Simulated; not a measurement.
**InPt3C (Pm-3m): from the cell to its phonons**

Wanted: phonon frequencies of InPt3C (Pm-3m) and what follows from them.

Method: DFT PBEsol, scalar-relativistic, plane waves, PAW; PAW set soft_1.

## Step 1: Starting point

Symmetry: Pm-3m, No. 221, cubic system. The conventional cell has a = 4.259 Å, b = 4.259 Å, c = 4.259 Å, α = 90.00°, β = 90.00°, γ = 90.00°. In has 12 Pt at 3.01 Å nearest. Nearest to Pt lie 2 C at 2.13 Å and 8 Pt at 3.01 Å and 4 In at 3.01 Å. Nearest to C lie 6 Pt at 2.13 Å. Farther neighbours are not listed.

## Step 2: Rough relaxation

A rough relaxation comes first, because large forces or stress need no tight tolerances yet.

input.yaml reads:

```yaml
crystal:
  lattice:
    - [4.258586, 0.0, 0.0]
    - [0.0, 4.258586, 0.0]
    - [0.0, 0.0, 4.258586]
  atoms:
    - { symbol: In, position: [0.0, 0.0, 0.0] }
    - { symbol: Pt, position: [0.5, 0.0, 0.5] }
    - { symbol: Pt, position: [0.5, 0.5, 0.0] }
    - { symbol: Pt, position: [0.0, 0.5, 0.5] }
    - { symbol: C, position: [0.5, 0.5, 0.5] }
kpoints:
  mp_grid: { grid: [6, 6, 6] }
hamiltonian:
  xc: pbesol
  pseudopotentials: { kind: paw, paw: { folder: soft_1 }, xc_functional: pbe }
scf:
  occupations: { method: gaussian, width: 0.1 }
output:
  forces: true
  stress: true
  eigenvalues: true
relax:
  adjacent_minimum: "off"
  f_tol: 0.05
  max_steps: 80
  cell: { stress_tol: 0.5 }
```

Command:

```bash
dft run input.yaml --threads 4 --pin off --max-ram 10240MiB --backend cpu --events-out ev --progress --plain --runs-dir out
```

Numbers of over 12 decimals in the logs are rounded to 6 here.

Output:

```text
The last accepted step is kept in <dir> (removed where the run ends without a failure and the disk answers)
Engine: dft, aarch64-unknown-linux-gnu
Pseudopotentials: kind: paw
Pseudopotential: In, paw, valence charge 13, recommended cutoff 420 eV (normal), soft_1/In.paw
Pseudopotential: Pt, paw, valence charge 18, recommended cutoff 420 eV (normal), soft_1/Pt.paw
[...]
F+E_penalty+E_count = -42927.13577794 eV   max|allowed force component| = 1.231e-29 eV/Å   (the final SCF, on the basis selected at the relaxed cell)
  cell:  # Å, volume = 74.0234 Å³
    - [4.198778, 0, 0]
    - [0, 4.198778, 0]
    - [0, 0, 4.198778]
  atoms:
    - { symbol: In, position: [0, 0, 0] }
    - { symbol: Pt, position: [0.5, 0, 0.5] }
    - { symbol: Pt, position: [0.5, 0.5, 0] }
    - { symbol: Pt, position: [0, 0.5, 0.5] }
    - { symbol: C, position: [0.5, 0.5, 0.5] }
[key lines of the parts left out:]
SCF converged after 6 iterations
Free energy (F): -42927.135778 eV
Fermi energy:    19.421903 eV
P = ⅓ Tr σ = -0.0166 GPa (-0.166 kbar)
```

Wall time 5.6 s (4 threads of Arm Neoverse V1, shared host); peak memory 0.43 GiB; 20 s of CPU time.

Step by step:

| step | energy less that of the first step (eV) | largest force component (eV/Å) | pressure (GPa) | volume (Å³) |
| --- | --- | --- | --- | --- |
| 1 | 0.0000 | 0.0000 | -8.31 | 77.23 |
| 2 | -0.0336 | 0.0000 | 7.83 | 71.62 |
| 3 | -0.0884 | 0.0000 | -0.62 | 74.23 |
| 4 | -0.0889 | 0.0000 | -0.01 | 74.02 |
| 5* | -0.0871 | 0.0000 | -0.02 | 74.02 |

Relaxation steps marked * repeat the geometry before them on a plane-wave basis chosen anew for their cell, so energy and pressure can jump there.

Forces are held to the 48 operations that the run works with; a distortion that breaks them can't arise in this run.

| conventional cell, symmetrised | before | after | change |
| --- | --- | --- | --- |
| a (Å) | 4.259 | 4.199 | -1.4 % |
| b (Å) | 4.259 | 4.199 | -1.4 % |
| c (Å) | 4.259 | 4.199 | -1.4 % |
| volume (Å³/atom) | 15.45 | 14.80 | -4.2 % |

Final coordinates:

```xyz
5
Lattice="4.1988 0.0000 0.0000 0.0000 4.1988 0.0000 0.0000 0.0000 4.1988" Properties=species:S:1:pos:R:3 pbc="T T T"
In    0.0000    0.0000    0.0000
Pt    2.0994    0.0000    2.0994
Pt    2.0994    2.0994    0.0000
Pt    0.0000    2.0994    2.0994
C     2.0994    2.0994    2.0994
```

This step gave:

```
pressure          : -0.01660 GPa
volume per atom   : 14.80 Å³
gap on the k-mesh : 0 eV
```

In this step the volume went from 15.45 to 14.80 Å³/atom.

## Step 3: Bringing the structure to rest

Harmonic phonons are second derivatives at a point where the forces vanish, and they are wanted at zero stress, so atoms and cell are relaxed first.

input.yaml, as its differences from that of step 2:

```diff
@@ -2,5 +2,5 @@
   lattice:
-    - [4.258586, 0.0, 0.0]
-    - [0.0, 4.258586, 0.0]
-    - [0.0, 0.0, 4.258586]
+    - [4.1987780381, 0.0, 0.0]
+    - [0.0, 4.1987780381, 0.0]
+    - [0.0, 0.0, 4.1987780381]
   atoms:
@@ -12,3 +12,3 @@
 kpoints:
-  mp_grid: { grid: [6, 6, 6] }
+  mp_grid: { grid: [8, 8, 8] }
 hamiltonian:
@@ -22,6 +22,10 @@
   eigenvalues: true
+  write_density: true
+  write_potential: true
+  elf: true
+  volumetric_format: npy
 relax:
   adjacent_minimum: "off"
-  f_tol: 0.05
+  f_tol: 0.005
   max_steps: 80
-  cell: { stress_tol: 0.5 }
+  cell: { stress_tol: 0.05 }
```

Output:

```text
[...]
Crystal: 5 atoms, lattice volume = 74.023 Å³
Basis set: ecut = 420 eV, 1419 PW (Γ), exchange–correlation on 60×60×60 points (8 copies of the dense FFT grid, shifted against one another)
Bands: 43, of which v1, the nominal top of the filled ones, is band 36 counted from 1 (35 counted from 0)
Symmetry: 48 space group operations
[...]
k-points: 35 of 512
[...]
SCF iter   1: F=—  HF=-42929.774384 eV  |F-HF|=—  |Δ(HF+E_count)|=         —  Δρ=1.08e-1  dr2=1.09e1  ethr=3.10e-3  ⟨swp⟩=5.8  Hψ=5021  notcnv=0  defer=1
[...]
SCF iter   8: F=-42927.162598 eV  HF=-42927.162598 eV  |F-HF|=3.27e-9  |Δ(HF+E_count)|=   1.46e-7  Δρ=5.62e-6  dr2=1.36e-8  ethr=1.41e-10  ⟨swp⟩=13.4  Hψ=10327  notcnv=0
SCF 1 converged in 8 iterations: F = -42927.162598 eV  dr2 = 1.36e-8
[...]
relax step   1: F+E_penalty+E_count = -42927.16259792 eV  Δ(F+E_penalty+E_count) = +0.000e0 eV  max|allowed force component| = 2.682e-28 eV/Å  Δτ_max = 0.0000 Å  P = -0.120 GPa  Ω = 74.023 Å³  (8 SCF iters, dr2 threshold 1.00e-7 eV, accepted)
Crystal: 5 atoms, lattice volume = 73.953 Å³
[...]
SCF iter   6: F=-42927.162649 eV  HF=-42927.162649 eV  |F-HF|=7.28e-12  |Δ(HF+E_count)|=  1.53e-10  Δρ=1.40e-7  dr2=1.23e-11  ethr=1.00e-12  ⟨swp⟩=4.5  Hψ=6834  notcnv=0
SCF 2 converged in 6 iterations: F = -42927.162649 eV  dr2 = 1.23e-11
relax step   2: F+E_penalty+E_count = -42927.16264917 eV  Δ(F+E_penalty+E_count) = -5.124e-5 eV  max|allowed force component| = 6.416e-29 eV/Å  Δτ_max = 0.0000 Å  P = +0.090 GPa  Ω = 73.953 Å³  energy of the carried Pulay correction = +4.445e-5 eV  (6 SCF iters, accepted)
Crystal: 5 atoms, lattice volume = 73.983 Å³
[...]
SCF iter   6: F=-42927.162639 eV  HF=-42927.162639 eV  |F-HF|=0.00e0  |Δ(HF+E_count)|=  4.37e-11  Δρ=7.20e-8  dr2=4.07e-12  ethr=1.00e-12  ⟨swp⟩=4.0  Hψ=6333  notcnv=0
SCF 3 converged in 6 iterations: F = -42927.162639 eV  dr2 = 4.07e-12
[...]
relax step   3: F+E_penalty+E_count = -42927.16263860 eV  Δ(F+E_penalty+E_count) = +1.057e-5 eV  max|allowed force component| = 9.645e-29 eV/Å  Δτ_max = 0.0000 Å  P = -0.000 GPa  Ω = 73.983 Å³  energy of the carried Pulay correction = +2.548e-5 eV  (6 SCF iters, accepted)
[...]
SCF iter   1: F=—  HF=-42927.162610 eV  |F-HF|=—  |Δ(HF+E_count)|=         —  Δρ=3.05e-6  dr2=1.35e-9  ethr=9.52e-8  ⟨swp⟩=3.0  Hψ=8762  notcnv=0
eigensolver tolerance schedule: the retry pair's looser diagonalisation over-reported the residual by 50094.92 of it (diagonalisation noise at an unbounded share of the residual, at the tolerance the schedule requests for it); recorded, not acted on — ethr = c·dr2/N_el stays at c = 1.0e-1
[...]
SCF iter   2: F=—  HF=-42927.162593 eV  |F-HF|=—  |Δ(HF+E_count)|=   1.70e-5  Δρ=1.36e-6  dr2=2.62e-10  ethr=1.90e-12  ⟨swp⟩=3.0  Hψ=3618  notcnv=0
[...]
SCF iter   7: F=-42927.162593 eV  HF=-42927.162593 eV  |F-HF|=1.46e-11  |Δ(HF+E_count)|=  1.46e-11  Δρ=1.30e-9  dr2=1.17e-15  ethr=1.00e-12  ⟨swp⟩=2.1  Hψ=3948  notcnv=0
SCF 4 converged in 7 iterations: F = -42927.162593 eV  dr2 = 1.17e-15
relax step   4: F+E_penalty+E_count = -42927.16259274 eV  Δ(F+E_penalty+E_count) = +4.586e-5 eV  max|allowed force component| = 4.617e-29 eV/Å  Δτ_max = 0.0000 Å  P = +0.000 GPa  Ω = 73.983 Å³  stress off target by 3.32e-5 GPa  SCF on the basis re-selected at this cell (its energy is not comparable with the rows above)  (7 SCF iters)
[...]
SCF converged after 7 iterations
Free energy (F): -42927.162593 eV
[...]
Internal energy: -42927.146610 eV  (E = F + TS)
E sigma→0 (E₀):  -42927.154601 eV
Entropy (-TS):   -0.015983 eV (-3.197 meV/atom)
Fermi energy:    19.374291 eV
[...]
--- Stress (GPa, compression-positive) ---
        0.000033       0.000000       0.000000
        0.000000       0.000033      -0.000000
        0.000000      -0.000000       0.000033
  P = ⅓ Tr σ = 0.0000 GPa (0.000 kbar)
--- Band table (eV; the first three rows and the last of 35) ---
  k-point 0: bands = [... 32 lower, 18.4388, 18.4804, 18.4804, 18.4804, 20.8725, 20.8725, 20.8725, 21.9128, ... 3 higher]
  k-point 1: bands = [... 32 lower, 18.3078, 18.4807, 18.5750, 18.5750, 20.4562, 21.1654, 21.1654, 22.3206, ... 3 higher]
  k-point 2: bands = [... 32 lower, 17.9316, 18.4815, 18.8092, 18.8092, 20.4471, 21.9325, 21.9325, 22.4208, ... 3 higher]
  k-point 34: bands = [... 32 lower, 17.1599, 18.2712, 18.2712, 18.2712, 20.4523, 20.4523, 20.4523, 20.6269, ... 3 higher]
--- Relaxed structure (3 steps of the walk, 3 accepted, 1 SCFs on fresh bases) ---
[...]
cell:  # Å, volume = 73.9829 Å³
    - [4.198014, 0, 0.0]
    - [0, 4.198014, 0]
    - [0.0, 0, 4.198014]
  atoms:
    - { symbol: In, position: [0, 0, 0] }
    - { symbol: Pt, position: [0.500000, 0, 0.500000] }
    - { symbol: Pt, position: [0.500000, 0.500000, 0] }
    - { symbol: Pt, position: [0, 0.500000, 0.500000] }
    - { symbol: C, position: [0.500000, 0.500000, 0.500000] }
```

Elapsed: 7.4 s, on 4 threads; peak memory 0.45 GiB.

Little changed from the start: no atom moved by 0.005 Å and no cell edge by 0.1 %.

Numbers from this step:

- pressure: 3.32e-5 GPa

Electrostatic potential energy in the ac plane at fractional y = 0.500, with atoms of Pt and C within 0.2 Å of it. With pseudopotentials it is smooth inside the atoms' cores, unlike the true potential.

Ten even steps from '0' (-54 eV) to '9' (22 eV), each cell a mean:
```
99996200037999
99997411258999
99999865689999
78999988899987
23689876799853
01478733578620
00268510368510
00378621378610
12689865789842
56899988899976
99999876789999
99998632469999
99996200138999
99995100027999
```
Columns run along a (4.2 Å; values clipped at the 3rd and 97th percentile), rows up along c (4.2 Å). Atoms in or near the plane, at fractional coordinates: Pt at (0.50, 0.00), Pt at (0.00, 0.50), C at (0.50, 0.50).

ELF in the ac plane at fractional y = 0.500, with atoms of Pt and C within 0.2 Å of it. It is the smooth field of the valence electrons, not physical close to the nuclei.

Ten even steps from '0' (0.05) to '9' (0.71), each cell a mean:
```
11235777774321
22234677763222
33222344432223
44323455432234
77535899973367
77636975894477
87637920595477
77637942795477
77535899984367
65323577653245
33222333332233
22223566653222
11235777774321
11236778774321
```
Columns run along a (4.2 Å), rows up along c (4.2 Å). Atoms in or near the plane, at fractional coordinates: Pt at (0.50, 0.00), Pt at (0.00, 0.50), C at (0.50, 0.50).

Valence density in the ac plane at fractional y = 0.500, with atoms of Pt and C within 0.2 Å of it. It is the smooth field of the valence electrons, not physical close to the nuclei.

Values in e/Å³, 14 rows by 14 columns, each cell a mean:
```
 0  0  0  0  2  5  9 10  7  4  1  0  0  0
 0  0  0  0  1  3  5  6  4  2  1  0  0  0
 0  0  0  0  0  1  1  2  1  1  0  0  0  0
 1  1  0  0  0  0  1  1  1  0  0  0  1  1
 4  3  1  1  0  1  1  1  1  1  0  1  2  4
 9  7  3  1  1  1  1  2  1  1  1  1  4  7
11  9  4  1  1  1  2  2  2  1  1  2  6 10
10  8  3  1  1  1  2  2  1  1  1  1  5  9
 6  4  2  1  1  1  1  1  1  1  0  1  3  5
 2  1  1  0  0  1  1  1  1  0  0  0  1  2
 0  0  0  0  0  1  1  1  1  1  0  0  0  0
 0  0  0  0  1  2  3  4  3  1  0  0  0  0
 0  0  0  0  1  4  8  9  7  3  1  0  0  0
 0  0  0  0  2  6 10 11  9  4  1  0  0  0
```
Columns run along a (4.2 Å), rows up along c (4.2 Å). Atoms in or near the plane, at fractional coordinates: Pt at (0.50, 0.00), Pt at (0.00, 0.50), C at (0.50, 0.50).

In this step the volume went from 14.80 to 14.80 Å³/atom.

## Step 4: Relaxing to small forces for the phonons

Phonons need a cell at rest on their own settings, so the relaxation is repeated with tight tolerances on forces and stress, using the mesh and the filling of the phonon run that follows.

input.yaml, the sections that differ from step 3:

```yaml
crystal:
  lattice:
    - [4.198013796, 0.0, 0.0]
    - [0.0, 4.198013796, 0.0]
    - [0.0, 0.0, 4.198013796]
  atoms:
    - { symbol: In, position: [0.0, 0.0, 0.0] }
    - { symbol: Pt, position: [0.5, 0.0, 0.5] }
    - { symbol: Pt, position: [0.5, 0.5, 0.0] }
    - { symbol: Pt, position: [0.0, 0.5, 0.5] }
    - { symbol: C, position: [0.5, 0.5, 0.5] }
scf:
  occupations: { method: methfessel_paxton, width: 0.2 }
output:
  forces: true
  stress: true
  eigenvalues: true
relax:
  adjacent_minimum: "off"
  f_tol: 0.001
  max_steps: 60
  cell: { stress_tol: 0.01 }
# kpoints, hamiltonian: as in step 3
```

Output:

```text
[...]
Crystal: 5 atoms, lattice volume = 73.983 Å³
Basis set: ecut = 420 eV, 1419 PW (Γ), exchange–correlation on 60×60×60 points (8 copies of the dense FFT grid, shifted against one another)
Bands: 43, of which v1, the nominal top of the filled ones, is band 36 counted from 1 (35 counted from 0)
Symmetry: 48 space group operations
[...]
k-points: 35 of 512
[...]
--- Relaxed structure (3 steps of the walk, 3 accepted, 1 SCFs on fresh bases) ---
[...]
cell:  # Å, volume = 73.9698 Å³
    - [4.197765, 0, 0]
    - [0, 4.197765, 0]
    - [0, 0, 4.197765]
  atoms:
    - { symbol: In, position: [0, 0, 0] }
    - { symbol: Pt, position: [0.5, 0, 0.5] }
    - { symbol: Pt, position: [0.5, 0.5, 0] }
    - { symbol: Pt, position: [0, 0.5, 0.5] }
    - { symbol: C, position: [0.5, 0.5, 0.5] }
[key lines of the parts left out:]
SCF converged after 5 iterations
Free energy (F): -42927.158076 eV
Fermi energy:    19.389274 eV
P = ⅓ Tr σ = -0.0001 GPa (-0.001 kbar)
```

The job ended after 6.2 s (4 threads; peak memory 0.45 GiB).

Little changed from the start: no atom moved by 0.005 Å and no cell edge by 0.1 %.

This step gave:

```
pressure        : -1.17e-4 GPa
volume per atom : 14.79 Å³
```

The forces vanish by symmetry and the pressure is 0.000 GPa, within the tolerances set. The cell now holds 14.79 Å³/atom.

## Step 5: Linear response at the zone centre

The zone centre comes first: it holds the modes that light can see, as far as symmetry allows. No field response is asked, since the mesh shows no gap.

input.yaml, the sections that differ from step 4:

```yaml
crystal:
  lattice:
    - [4.1977651068, 0.0, 0.0]
    - [0.0, 4.1977651068, 0.0]
    - [0.0, 0.0, 4.1977651068]
  atoms:
    - { symbol: In, position: [0.0, 0.0, 0.0] }
    - { symbol: Pt, position: [0.5, 0.0, 0.5] }
    - { symbol: Pt, position: [0.5, 0.5, 0.0] }
    - { symbol: Pt, position: [0.0, 0.5, 0.5] }
    - { symbol: C, position: [0.5, 0.5, 0.5] }
output:
  eigenvalues: true
phonons:
  method: dfpt
# kpoints, hamiltonian, scf: as in step 4
# relax: removed
```

Output:

```text
zone centre: on kpoints.mp_grid the ground state, and the responses unless they are solved on pairs of k-points, stand on 125 of the mesh's 512 k-points, reduced under 8 symmetry operations, with k and −k counted as one. Each operation leaves every solved displacement unchanged or reverses it
[...]
Crystal: 5 atoms, lattice volume = 73.970 Å³
Basis set: ecut = 420 eV, 1419 PW (Γ), exchange–correlation on 60×60×60 points (8 copies of the dense FFT grid, shifted against one another)
Bands: 43, of which v1, the nominal top of the filled ones, is band 36 counted from 1 (35 counted from 0)
Symmetry: 48 space group operations
k-points: 125 of 512 (irreducible under 8 space group operations)
[...]
SCF iter   1: F=—  HF=-42929.761793 eV  |F-HF|=—  |Δ(HF+E_count)|=         —  Δρ=1.08e-1  dr2=1.09e1  ethr=3.10e-3  ⟨swp⟩=5.3  Hψ=17492  notcnv=0
[...]
SCF iter  11: F=-42927.158076 eV  HF=-42927.158076 eV  |F-HF|=2.18e-11  |Δ(HF+E_count)|=  2.18e-11  S|Δr|=    0.00e0  Δρ=6.91e-8  dr2=3.80e-12  ethr=1.00e-12  ⟨swp⟩=10.2  Hψ=24860  notcnv=0
SCF 1 converged in 11 iterations: F = -42927.158076 eV  dr2 = 3.80e-12
[...]
DFPT response loops at Γ: preconditioner auto → Kerker (q_TF=auto, 2.710 Å⁻¹) (partly filled bands, converged f_vac=0.000); β = 1.00, the filter's whole step (`scf.mixing.beta` (0.50) is not read by the response loops under this deck's `scf.mixing.preconditioner`; to damp them name `kerker` or `kerker_dos`, under which they read `scf.mixing.beta`, and type it under 1.00, their step now; both keys bind the ground state too); Broyden in place of MSR1
SCF converged after 11 iterations
[...]
Free energy (F): -42927.158076 eV
[...]
Internal energy: -42927.154234 eV  (E = F + TS)
E sigma→0 (E₀):  -42927.157115 eV
Entropy (-TS):   -0.003842 eV (-0.768 meV/atom)
Fermi energy:    19.389274 eV
[...]
--- Band table (eV; the first three rows and the last of 125) ---
  k-point 0: bands = [... 32 lower, 18.4441, 18.4881, 18.4881, 18.4881, 20.8760, 20.8760, 20.8760, 21.9186, ... 3 higher]
  k-point 1: bands = [... 32 lower, 18.3130, 18.4885, 18.5831, 18.5831, 20.4610, 21.1689, 21.1689, 22.3274, ... 3 higher]
  k-point 2: bands = [... 32 lower, 17.9367, 18.4893, 18.8181, 18.8181, 20.4525, 21.9359, 21.9359, 22.4293, ... 3 higher]
  k-point 124: bands = [... 32 lower, 17.1643, 18.2777, 18.2777, 18.2777, 20.4597, 20.4597, 20.4597, 20.6301, ... 3 higher]
--- Phonons (Γ-DFPT): 4 representative perturbations + reference, on 125 of 512 k-points (Σ response iterations 15) ---
  k mesh reduced under 8 symmetry operations, with k and −k counted as one. Each operation leaves every solved displacement unchanged or reverses it
  ASR residual: 6.352e-5 → 0.000e0 eV/Å²; symmetrization residual: 2.386e-6 eV/Å²
  ASR residual per site (eV/Å²): 1.64e-5 6.35e-5 6.35e-5 6.35e-5 1.02e-5
  Γ frequencies (cm⁻¹): -65.64 -65.64 -65.64 0.00 0.00 0.00 17.64 17.64 17.64 95.69 95.69 95.69 371.11 371.11 371.11
  non-analytic LO–TO correction: not included (Born effective charges unavailable; polar crystals: no LO–TO splitting at Γ)
```

Run time: 60 s. Hardware: 4 threads; peak memory 1.4 GiB.

Numbers from this step:

| Property | Result |
| --- | --- |
| sum-rule residual before enforcement | 6.35e-5 eV/Å² |
| point group | m-3m |
| highest optical mode at the zone centre (no LO-TO term) | 371.1 cm⁻¹ |
| lowest optical zone-centre mode | -65.64 cm⁻¹ |

Patterns of degenerate modes are one choice out of their space. The modes at Γ (shares of kinetic energy by element, %) (negative means imaginary):

| mode | frequency (cm⁻¹) | symmetry | In % | Pt % | C % |
| --- | --- | --- | --- | --- | --- |
| 1 | -65.6 | T2u | 0 | 100 | 0 |
| 2 | -65.6 | T2u | 0 | 100 | 0 |
| 3 | -65.6 | T2u | 0 | 100 | 0 |
| 4 | 0.0 | acoustic | 16 | 82 | 2 |
| 5 | 0.0 | acoustic | 16 | 82 | 2 |
| 6 | 0.0 | acoustic | 16 | 82 | 2 |
| 7 | 17.6 | T1u | 2 | 87 | 11 |
| 8 | 17.6 | T1u | 2 | 87 | 11 |
| 9 | 17.6 | T1u | 2 | 87 | 11 |
| 10 | 95.7 | T1u | 82 | 18 | 0 |
| 11 | 95.7 | T1u | 82 | 18 | 0 |
| 12 | 95.7 | T1u | 82 | 18 | 0 |
| 13 | 371.1 | T1u | 0 | 13 | 87 |
| 14 | 371.1 | T1u | 0 | 13 | 87 |
| 15 | 371.1 | T1u | 0 | 13 | 87 |

Displacements in mode 2 (-65.6 cm⁻¹), the largest set to 1:
```
In1  0.00  0.00  0.00
Pt2  1.00  0.00 -0.04
Pt3 -1.00 -0.01  0.00
Pt4  0.00  0.01  0.04
C5   0.00  0.00  0.00
```

Displacements in mode 10 (95.7 cm⁻¹), the largest set to 1:
```
In1  1.00 -0.12 -0.12
Pt2 -0.24  0.01  0.03
Pt3 -0.24  0.03  0.01
Pt4 -0.12  0.03  0.03
C5   0.15 -0.02 -0.02
```

Before it was imposed, the acoustic sum rule was missed by 6.4e-5 eV/Å². Small misses are needed for a sound result but don't prove that mesh and cutoff are converged. The lowest optical mode is imaginary, 65.6i cm⁻¹, so the energy falls along it.

(Part 1 of 2 ends here.)

[Logs are printed without paths, hosts, clocks, repeated set-up lines and the standing remarks that a program may print on its own settings, such as how far it seeks lower states.]

[Hosts, paths, dates, database ids (printed as entryN), source tags and the programs' standing remarks are cut or masked in the printed files.]
